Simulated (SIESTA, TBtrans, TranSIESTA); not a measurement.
# Transport through 1 layer of Au in Mo(110), on the host's in-plane sites, first of a series, part 4 of 4

Aim: the trend of the conductance over a series that starts from 1 layer of Au in Mo(110), on the host's in-plane sites. The current runs along the third cell vector; the first and last atoms are layers of the leads.

SIESTA 5.4.2, TranSIESTA 5.4.2 and TBtrans 5.4.2; PBEsol, numerical atomic orbitals (DZP), PseudoDojo norm-conserving files converted to PSML; Green functions with half-infinite leads (the session's first sound run).

So far, conductance (G₀): step 4 (T(E) at 0 V, 14 atoms, case layers 1) 0.422; step 6 (2 layers of Au in Mo(110), on the host's in-plane sites, case …) 0.268; step 8 (16 atoms, case layers 3) 0.266; step 10 (16 atoms, case layers 4) 0.244; step 12 (18 atoms, case layers 5) 0.210.

### Step 14. Transmission at zero bias, 18 atoms, case layers 6

This step: PBEsol, numerical atomic orbitals (DZP), PseudoDojo norm-conserving files converted to PSML; open system by non-equilibrium Green functions (TBtrans 5.4.2).

TBT.fdf reads:

```
TS.Voltage 0 eV
%block TBT.k
  16 0 0 0.0
  0 18 0 0.0
  0 0 1 0.0
%endblock TBT.k
%block TBT.Contour.line
  from -1.02 eV to 1.02 eV
  delta 0.04 eV
  method mid-rule
%endblock TBT.Contour.line
TBT.T.Bulk true
TBT.DOS.Gf true
TBT.T.Eig 0
TBT.Elecs.Eta 0.0001 eV
%include DEV.fdf
```

The run is started by

```console
$ OMP_NUM_THREADS=1 mpirun -n 4 tbtrans TBT.fdf > s5.tbt0.out
```

The log of the run:

```text
[set-up: chosen lines alone; mixer, timer, moment and ruler lines and repeats of a warning are left out throughout]
                           *  WELCOME TO TBtrans  *
reinit: Reading from file TBT.fdf
reinit: System Label: DEV
tbt: Number of transport k-points = 146
tbt: Electronic temperature (reference)             =  300.0000 K
tbt: No applied bias
tbt:           >> Electrodes <<
tbt: >> Left
tbt:   Chemical shift                               =    0.000000 eV
tbt:   Electronic temperature                       =  300.000000 K
[...]
tbt:   Electronic temperature                       =  300.000000 K
tbt:   Electrode self-energy imaginary Eta          =  0.1000E-03 eV
ts:              >> TBtrans contour <<
 Left principal cell is perfect!
 Right principal cell is perfect!
Region (10): [A]-device
  [ 5 -- 14 ]
  [ 1 -- 4 ]
  [ 5 -- 7 ]
  [ 15 -- 18 ]
  [ 12 -- 14 ]
Region (5): [TRI] device region
tbt: [memory] sum of electrode and sparse: 9.034 MB
tbt: Estimated file size of DEV.TBT.nc: 9.810 MB
[...]
Currents (ensure entire Fermi function window):
Left -> Right, V [V] / I [A]:  0.00000     V /  0.00000     A
Left -> Right, V [V] / P [W]:  0.00000     V /  0.00000     W
```

Elapsed: 96 s, on 4 MPI ranks of Arm Neoverse V1, shared host; peak memory 0.25 GiB.

One spin. The transmission by energy, zero at the Fermi level:

energy (eV), transmission and a bar from the least value:
```
   -1.000      0.201 ########
   -0.960      0.190 ######
   -0.880      0.181 ####
   -0.840      0.175 ###
   -0.800      0.177 ###
   -0.720      0.169 ##
   -0.680      0.168 ##
   -0.640      0.168 ##
   -0.560      0.158 
   -0.520      0.169 ##
   -0.440      0.177 ###
   -0.400      0.181 ####
   -0.360      0.178 ####
   -0.280      0.183 ####
   -0.240      0.179 ####
   -0.200      0.196 #######
   -0.120      0.199 #######
   -0.080      0.204 ########
   -0.040      0.231 #############
    0.000      0.220 ###########
    0.040      0.221 ###########
    0.080      0.229 #############
    0.120      0.235 ##############
    0.200      0.251 #################
    0.240      0.263 ###################
    0.280      0.257 ##################
    0.360      0.266 ###################
    0.400      0.282 ######################
    0.440      0.276 #####################
    0.520      0.269 ####################
    0.560      0.281 ######################
    0.640      0.288 #######################
    0.680      0.285 #######################
    0.720      0.304 ##########################
    0.800      0.324 ##############################
    0.840      0.319 #############################
    0.880      0.323 ##############################
    0.960      0.300 ##########################
    1.000      0.307 ###########################
```

The conductance is 0.222 G0, 0.53 times that of the case layers 1. Per area that is a resistance of 0.00411 Ω µm², or 3.29 fΩ m² once the contact resistance of the lead's 1.120 channels (thermal mean) is taken off.

### Step 15. Side by side

The series side by side:

| case | conductance (G₀) |
| --- | --- |
| layers 1 | 0.4218 |
| layers 2 | 0.2682 |
| layers 3 | 0.2657 |
| layers 4 | 0.2441 |
| layers 5 | 0.2102 |
| layers 6 | 0.2218 |

The runs together. Transmission against energy, zero at the Fermi level:

| energy (eV) | layers 1 | layers 2 | layers 3 | layers 4 | layers 5 | layers 6 |
| --- | --- | --- | --- | --- | --- | --- |
| -1.000 | 0.460 | 0.326 | 0.269 | 0.201 | 0.196 | 0.201 |
| -0.920 | 0.478 | 0.311 | 0.266 | 0.198 | 0.184 | 0.180 |
| -0.840 | 0.468 | 0.302 | 0.251 | 0.201 | 0.195 | 0.175 |
| -0.720 | 0.435 | 0.290 | 0.242 | 0.205 | 0.190 | 0.169 |
| -0.560 | 0.405 | 0.261 | 0.226 | 0.195 | 0.179 | 0.158 |
| -0.440 | 0.409 | 0.270 | 0.229 | 0.192 | 0.182 | 0.177 |
| -0.280 | 0.402 | 0.275 | 0.239 | 0.208 | 0.201 | 0.183 |
| -0.160 | 0.414 | 0.286 | 0.248 | 0.220 | 0.216 | 0.195 |
| -0.080 | 0.437 | 0.273 | 0.260 | 0.264 | 0.224 | 0.204 |
| 0.000 | 0.421 | 0.266 | 0.265 | 0.245 | 0.208 | 0.220 |
| 0.160 | 0.441 | 0.273 | 0.253 | 0.235 | 0.226 | 0.248 |
| 0.280 | 0.451 | 0.317 | 0.265 | 0.260 | 0.264 | 0.257 |
| 0.440 | 0.478 | 0.330 | 0.302 | 0.284 | 0.281 | 0.276 |
| 0.560 | 0.472 | 0.348 | 0.294 | 0.296 | 0.295 | 0.281 |
| 0.720 | 0.493 | 0.342 | 0.285 | 0.306 | 0.263 | 0.304 |
| 0.800 | 0.518 | 0.362 | 0.315 | 0.326 | 0.273 | 0.324 |
| 0.840 | 0.511 | 0.372 | 0.311 | 0.319 | 0.269 | 0.319 |
| 1.000 | 0.518 | 0.372 | 0.344 | 0.319 | 0.328 | 0.307 |

### Step 16. Trend over the series

This step: conductance over a series of junctions (SIESTA post-processed).

The members are gathered to read the trend.

Conductance against layers:

| layers | conductance (G0 = 2e²/h, a cell) |
| --- | --- |
| 1.00 | 0.422 |
| 2.00 | 0.268 |
| 3.00 | 0.266 |
| 4.00 | 0.244 |
| 5.00 | 0.210 |
| 6.00 | 0.222 |

### Step 17. Results

```
conductance, layers 1 : 0.422 G₀
conductance, layers 6 : 0.222 G₀
```

What this shows: The conductance goes from 0.422 to 0.222 G0 as the number of layers goes from 1 to 6, not monotonically: its largest value, 0.422 G0, lies at 1 and its least, 0.210 G0, at 5. In the case layers 1 the junction passes 38 % of what the lead's channels allow. The geometry stands as built, unrelaxed. The transverse mesh and the energy step were not refined, so the conductance is not shown to be converged. TranSIESTA warns that the electrodes have fewer than the 20 k-points along the current that it recommends. The film keeps the host's in-plane lattice and layer stacking, a strained phase that need not be stable. bcc stacking is not the stable structure of Au, so the film is a hypothetical or metastable phase. Spin-orbit coupling is left out. Of the session's 22 records, 8 are not shown: repeated electrode runs and relaxations, cycles of the same form as earlier ones, some side tests of settings, or summaries that rest on unsound runs.

[Logs are printed without paths, hosts, clocks, repeated set-up lines and the standing remarks that a program may print on its own settings, such as how far it seeks lower states.]

[Hosts, paths, dates, database ids (printed as entryN), source tags and the programs' standing remarks are cut or masked in the printed files.]

[The hand estimate by Mott's formula is printed only where it lies within 25 % of the full integral.]
